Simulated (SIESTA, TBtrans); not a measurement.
# Green-function transport: 5 layers of MgO(001) between V(100) leads (relaxed at zero bias, lead layers held), part 3 of 3

Aim: how much does the transmission of 5 layers of MgO(001) between V(100) leads (relaxed at zero bias, lead layers held) hang on the level of theory, and what does each level cost? The current runs along the third cell vector; the first and last atoms are layers of the leads.

SIESTA 5.4.2 and TBtrans 5.4.2; PBE, numerical atomic orbitals (DZP), PseudoDojo norm-conserving files converted to PSML; other levels are named step by step (the session's first sound run).

So far, conductance (G₀): step 5 (transmission at zero bias, case PBE, DZP, periodic) 1.2e-5. Also open channels of the lead: step 5 2.54.

## (6) Self-consistent junction, 0 V, case basis SZP

This step: PBE, numerical atomic orbitals (SZP), PseudoDojo norm-conserving files converted to PSML; periodic run of the junction (SIESTA 5.4.2).

Changed here: basis SZP. A smaller basis is cheaper as a rule and a larger one more complete; the conductance shows what that is worth. The electrode was run again at this level first.

DEV.fdf reads:

```
SystemLabel DEV
NumberOfAtoms 27
NumberOfSpecies 3
%block ChemicalSpeciesLabel
  1 23 V
  2 8 O
  3 12 Mg
%endblock ChemicalSpeciesLabel
LatticeConstant 1.0 Ang
%block LatticeVectors
  2.990000 0.000000 0.000000
  0.000000 2.990000 0.000000
  0.000000 0.000000 36.700000
%endblock LatticeVectors
AtomicCoordinatesFormat Ang
%block AtomicCoordinatesAndAtomicSpecies
  0.000000 0.000000 0.747500 1
  1.495000 1.495000 2.242500 1
  0.000000 0.000000 3.737500 1
  1.495000 1.495000 5.232500 1
  0.000000 0.000000 6.727500 1
  1.495000 1.495000 8.222500 1
  -0.000000 -0.000000 9.785963 1
  1.495000 1.495000 11.114038 1
  1.495000 1.495000 13.327620 2
  -0.000000 0.000000 13.294757 3
  0.000000 0.000000 15.467462 2
  1.495000 1.495000 15.476941 3
  1.495000 1.495000 17.602210 2
  0.000000 -0.000000 17.601662 3
  -0.000000 -0.000000 19.737633 2
  1.495000 1.495000 19.730736 3
  1.495000 1.495000 21.876189 2
  -0.000000 0.000000 21.912219 3
  1.495000 1.495000 24.082172 1
  0.000000 -0.000000 25.403747 1
  1.495000 1.495000 26.945805 1
  0.000000 0.000000 28.477500 1
  1.495000 1.495000 29.972500 1
  0.000000 0.000000 31.467500 1
  1.495000 1.495000 32.962500 1
  0.000000 0.000000 34.457500 1
  1.495000 1.495000 35.952500 1
%endblock AtomicCoordinatesAndAtomicSpecies
XC.Functional GGA
XC.Authors PBE
PAO.BasisSize SZP
PAO.EnergyShift 0.01 Ry
PAO.SplitNorm 0.15
Mesh.Cutoff 300 Ry
ElectronicTemperature 300 K
Spin non-polarized
MaxSCFIterations 200
SCF.MustConverge true
SCF.DM.Tolerance 0.0001
SCF.H.Tolerance 0.001 eV
SCF.Mixer.Method Pulay
SCF.Mixer.Weight 0.05
SCF.Mixer.History 10
WriteMullikenPop 1
%block kgrid.MonkhorstPack
  10 0 0 0.0
  0 10 0 0.0
  0 0 2 0.0
%endblock kgrid.MonkhorstPack
%block TS.Elecs
  Left
  Right
%endblock TS.Elecs
%block TS.Elec.Left
  HS ELEC.TSHS
  DM-init bulk
  chemical-potential Left
  semi-inf-direction -A3
  electrode-position 1
  bulk true
  Eta 0.0001 eV
  Out-of-core true
  tbt.Out-of-core false
%endblock TS.Elec.Left
%block TS.Elec.Right
  HS ELEC.TSHS
  DM-init bulk
  chemical-potential Right
  semi-inf-direction +A3
  electrode-position end -1
  bulk true
  Eta 0.0001 eV
  Out-of-core true
  tbt.Out-of-core false
%endblock TS.Elec.Right
%block TS.ChemPots
  Left
  Right
%endblock TS.ChemPots
%block TS.ChemPot.Left
  mu V/2
  contour.eq
    begin
      C-Left
      T-Left
    end
%endblock TS.ChemPot.Left
%block TS.Contour.C-Left
  part circle
  from -100.0 eV + V/2 to -10 kT + V/2
  points 40
  method g-legendre
%endblock TS.Contour.C-Left
%block TS.Contour.T-Left
  part tail
  from prev to inf
  points 10
  method g-fermi
%endblock TS.Contour.T-Left
%block TS.ChemPot.Right
  mu -V/2
  contour.eq
    begin
      C-Right
      T-Right
    end
%endblock TS.ChemPot.Right
%block TS.Contour.C-Right
  part circle
  from -100.0 eV - V/2 to -10 kT - V/2
  points 40
  method g-legendre
%endblock TS.Contour.C-Right
%block TS.Contour.T-Right
  part tail
  from prev to inf
  points 10
  method g-fermi
%endblock TS.Contour.T-Right
TS.Elecs.Neglect.Principal true
TS.Contours.Eq.Pole 2.5 eV
%block TS.Contours.nEq
  neq
%endblock TS.Contours.nEq
%block TS.Contour.nEq.neq
  part line
  from -|V|/2 - 5 kT to |V|/2 + 5 kT
  delta 0.02 eV
  method mid-rule
%endblock TS.Contour.nEq.neq
Diag.ParallelOverK true
SaveElectrostaticPotential true
DM.UseSaveDM true
SolutionMethod diagon
TS.HS.Save true
```

Command:

```bash
OMP_NUM_THREADS=1 mpirun -n 4 siesta DEV.fdf > szp.scf0.out
```

What it wrote:

```text
[...]
initatomlists: Number of atoms, orbitals, and projectors:     27   306   411
siesta: k-grid: Number of k-points = 116
Attempting to read DM from file... Failed...
InitMesh: MESH = 32 x 32 x 384 = 393216
[...]
iscf     Eharris(eV)        E_KS(eV)     FreeEng(eV)     dDmax    Ef(eV) dHmax(eV)
[...]
scf:   37   -44461.851305   -44461.851305   -44461.909937  0.000024 -5.161903  0.002138
   scf:   38   -44461.851308   -44461.851306   -44461.909937  0.000037 -5.161900  0.001579
   scf:   39   -44461.851306   -44461.851306   -44461.909937  0.000013 -5.161936  0.001658
   scf:   40   -44461.851308   -44461.851307   -44461.909937  0.000036 -5.161947  0.000742
[...]
SCF Convergence by DM+H criterion
max |DM_out - DM_in|         :     0.0000360193
max |H_out - H_in|      (eV) :     0.0007423258
SCF cycle converged after 40 iterations
siesta:         Total =  -44461.851307
siesta:         Fermi =      -5.161947
Job completed
```

Elapsed: 3.1 min, on 4 MPI ranks of Arm Neoverse V1, shared host; peak memory 1 GiB.

This step gave:

* free energy: -44461.9099 eV
* Fermi energy: -5.162 eV
* orbitals: 306
* lead step: 0.01758 eV

Counted from each run's Fermi level, the end layer's on-site energies lie 0.018 eV from those of the bulk electrode, a small step on average. The largest force on an atom between the electrode layers is 0.53 eV/Å.

## (7) T(E) at 0 V, case basis SZP

This step: PBE, numerical atomic orbitals (SZP), PseudoDojo norm-conserving files converted to PSML; Hamiltonian of the periodic cell between leads' self-energies (TBtrans 5.4.2).

TBT.fdf reads:

```
TS.Voltage 0 eV
TBT.HS DEV.TSHS
%block TBT.k
  18 0 0 0.0
  0 18 0 0.0
  0 0 1 0.0
%endblock TBT.k
%block TBT.Contour.line
  from -1.02 eV to 1.02 eV
  delta 0.04 eV
  method mid-rule
%endblock TBT.Contour.line
TBT.T.Bulk true
TBT.DOS.Gf true
TBT.T.Eig 0
TBT.Elecs.Eta 0.0001 eV
%include DEV.fdf
```

Command:

```bash
OMP_NUM_THREADS=1 mpirun -n 4 tbtrans TBT.fdf > szp.tbt0.out
```

What it wrote:

```text
[set-up: chosen lines alone; mixer, timer, moment and ruler lines and repeats of a warning are left out throughout]
                           *  WELCOME TO TBtrans  *
reinit: Reading from file TBT.fdf
reinit: System Label: DEV
tbt: Number of transport k-points = 164
tbt: Electronic temperature (reference)             =  300.0000 K
tbt: No applied bias
tbt:           >> Electrodes <<
tbt: >> Left
tbt:   Chemical shift                               =    0.000000 eV
tbt:   Electronic temperature                       =  300.000000 K
[...]
tbt:   Chemical shift                               =    0.000000 eV
tbt:   Electronic temperature                       =  300.000000 K
tbt:   Electrode self-energy imaginary Eta          =  0.1000E-03 eV
ts:              >> TBtrans contour <<
 Left principal cell is perfect!
 Right principal cell is perfect!
Region (15): [A]-device
  [ 7 -- 21 ]
  [ 1 -- 6 ]
  [ 22 -- 27 ]
  [ 18 -- 21 ]
Region (3): [TRI] device region
tbt: [memory] sum of electrode and sparse: 7.445 MB
tbt: Estimated file size of DEV.TBT.nc: 9.869 MB
[...]
Currents (ensure entire Fermi function window):
Left -> Right, V [V] / I [A]:  0.00000     V /  0.00000     A
Left -> Right, V [V] / P [W]:  0.00000     V /  0.00000     W
```

The job ended after 1.8 min (4 MPI ranks; peak memory 0.25 GiB).

Numbers from this step:

```
transmission at the Fermi level : 1.48e-5
open channels of the lead       : 2.562
conductance                     : 2.68e-5 G₀
conductance per area            : 2.32e10 S/m²
```

One spin. Table of transmission by energy, zero at the Fermi level:

| energy (eV) | transmission |
| --- | --- |
| -1.000 | 7.6e-5 |
| -0.960 | 5.3e-5 |
| -0.880 | 4.0e-5 |
| -0.840 | 3.3e-5 |
| -0.800 | 3.2e-5 |
| -0.720 | 7.0e-5 |
| -0.680 | 3.9e-5 |
| -0.640 | 4.0e-5 |
| -0.560 | 2.9e-5 |
| -0.520 | 1.7e-5 |
| -0.440 | 1.4e-5 |
| -0.400 | 1.7e-5 |
| -0.360 | 2.4e-5 |
| -0.280 | 2.6e-5 |
| -0.240 | 2.8e-5 |
| -0.200 | 3.1e-5 |
| -0.120 | 1.2e-4 |
| -0.080 | 3.9e-5 |
| -0.040 | 5.2e-5 |
| 0.000 | 1.5e-5 |
| 0.040 | 1.4e-5 |
| 0.080 | 2.4e-5 |
| 0.120 | 5.6e-5 |
| 0.200 | 5.7e-5 |
| 0.240 | 1.6e-4 |
| 0.280 | 1.8e-4 |
| 0.360 | 1.9e-4 |
| 0.400 | 2.6e-4 |
| 0.440 | 1.9e-4 |
| 0.520 | 3.5e-5 |
| 0.560 | 8.0e-5 |
| 0.640 | 0.00107 |
| 0.680 | 0.00709 |
| 0.720 | 0.00938 |
| 0.800 | 0.00262 |
| 0.840 | 0.00220 |
| 0.880 | 0.00256 |
| 0.960 | 0.00585 |
| 1.000 | 0.0132 |

The conductance is 2.7e-5 G0, 2.2 times that of the case PBE, DZP, periodic. That is a thermal mean; T at the Fermi level itself gives 1.5e-5 G0, and T(E) is not smooth near it. The layers next to the electrodes carry up to 3.1 times the density of states of their neighbours, as a mean over the energy window, which a clean join to the bulk electrodes would not give, so these densities of states aren't the junction's own. In two junctions of this kind that were run again with their own Hamiltonian in the electrode layers, the excess vanished and the conductance moved by 4 and 5 % (one of them with a smaller broadening too); single k-points can move more. Per area that is a resistance of 43.0 Ω µm².

## (8) Levels compared

This step: transmission of one junction over levels of basis, functional and code, with cost (SIESTA post-processed).

The levels are set side by side. They share one geometry, unless a row names other leads, so they differ by the settings that each row names.

Times from shared hosts. Ladder, by row:

| level | program | T at E_F, sum over listed spins | conductance (G0) | r.m.s. of T(E) from the first row | core-minutes, all zero-bias steps |
| --- | --- | --- | --- | --- | --- |
| PBE, DZP, periodic | TBtrans | 6.58e-6 | 1.20e-5 | 0 | 50.52 |
| basis SZP | TBtrans | 1.48e-5 | 2.68e-5 | 0.004299 | 20.84 |

1e-10 stands for smaller values and for energies where a level's lead has no channel. Transmission against energy, zero at the Fermi level:

| energy (eV) | PBE, DZP, periodic | basis SZP |
| --- | --- | --- |
| -1.000 | 1.0e-5 | 7.6e-5 |
| -0.920 | 9.0e-6 | 3.9e-5 |
| -0.800 | 1.0e-5 | 3.2e-5 |
| -0.720 | 5.5e-6 | 7.0e-5 |
| -0.600 | 6.4e-6 | 4.1e-5 |
| -0.520 | 7.1e-6 | 1.7e-5 |
| -0.440 | 9.8e-6 | 1.4e-5 |
| -0.320 | 1.8e-5 | 2.8e-5 |
| -0.240 | 1.3e-5 | 2.8e-5 |
| -0.160 | 9.0e-6 | 4.6e-5 |
| -0.040 | 6.1e-6 | 5.2e-5 |
| 0.000 | 6.6e-6 | 1.5e-5 |
| 0.040 | 2.5e-5 | 1.4e-5 |
| 0.160 | 1.6e-5 | 5.2e-5 |
| 0.240 | 0.0229 | 1.6e-4 |
| 0.320 | 6.4e-4 | 1.8e-4 |
| 0.440 | 1.1e-5 | 1.9e-4 |
| 0.520 | 1.1e-5 | 3.5e-5 |
| 0.600 | 3.6e-5 | 2.4e-4 |
| 0.720 | 4.1e-4 | 0.00938 |
| 0.800 | 0.00501 | 0.00262 |
| 0.880 | 0.0140 | 0.00256 |
| 0.920 | 0.0103 | 0.00345 |
| 1.000 | 0.00619 | 0.0132 |

## (9) Summary of results

```json
{"conductance, PBE, DZP, periodic": "1.2e-5 G₀", "conductance, basis SZP": "2.7e-5 G₀", "largest force component left on a free atom in the relaxation shown, at its settings": "0.0526 eV/Å"}
```

In words: The conductance is 1.2e-5 G0 by PBE, DZP, periodic and spans 1.2e-5 (PBE, DZP, periodic) to 2.7e-5 G0 (basis SZP) over the 2 levels of the ladder counted here; side tests aren't counted. So the choice decides the result. In the case PBE, DZP, periodic the junction passes 4.8e-4 % of what the lead's channels allow, which is tunnelling. A band edge or a sharp feature lies within a few thermal energies of the Fermi level, so the conductance differs from T(E_F), and it and the thermopower move with small shifts of the levels. Among rungs that give a conductance the cost spans 21 to 51 core-minutes on shared hosts, where costs within about 30 % count as alike and the number of cycles enters too; no other level comes within 10 % of the conductance by PBE, DZP, periodic. In the case PBE, DZP, periodic T(E) doesn't run one way near the Fermi level; it lies from 6.1e-6 to 2.5e-5 within 0.08 eV. The transverse mesh and the energy step were not refined, so the conductance is not shown to be converged. The join to the bulk electrodes is poor in 2 of the transmission runs shown, as the density of states beside them shows, so differences of a few per cent between cases aren't significant. The barrier is strained to the lead's lattice, with one termination and registry; semilocal functionals give it too small a gap. Of the session's 8 records, 1 is not shown: repeated electrode runs and relaxations, cycles of the same form as earlier ones, some side tests of settings, or summaries that rest on unsound runs.

[Logs are printed without paths, hosts, clocks, repeated set-up lines and the standing remarks that a program may print on its own settings, such as how far it seeks lower states.]

[Hosts, paths, dates, database ids (printed as entryN), source tags and the programs' standing remarks are cut or masked in the printed files.]

[The hand estimate by Mott's formula is printed only where it lies within 25 % of the full integral.]
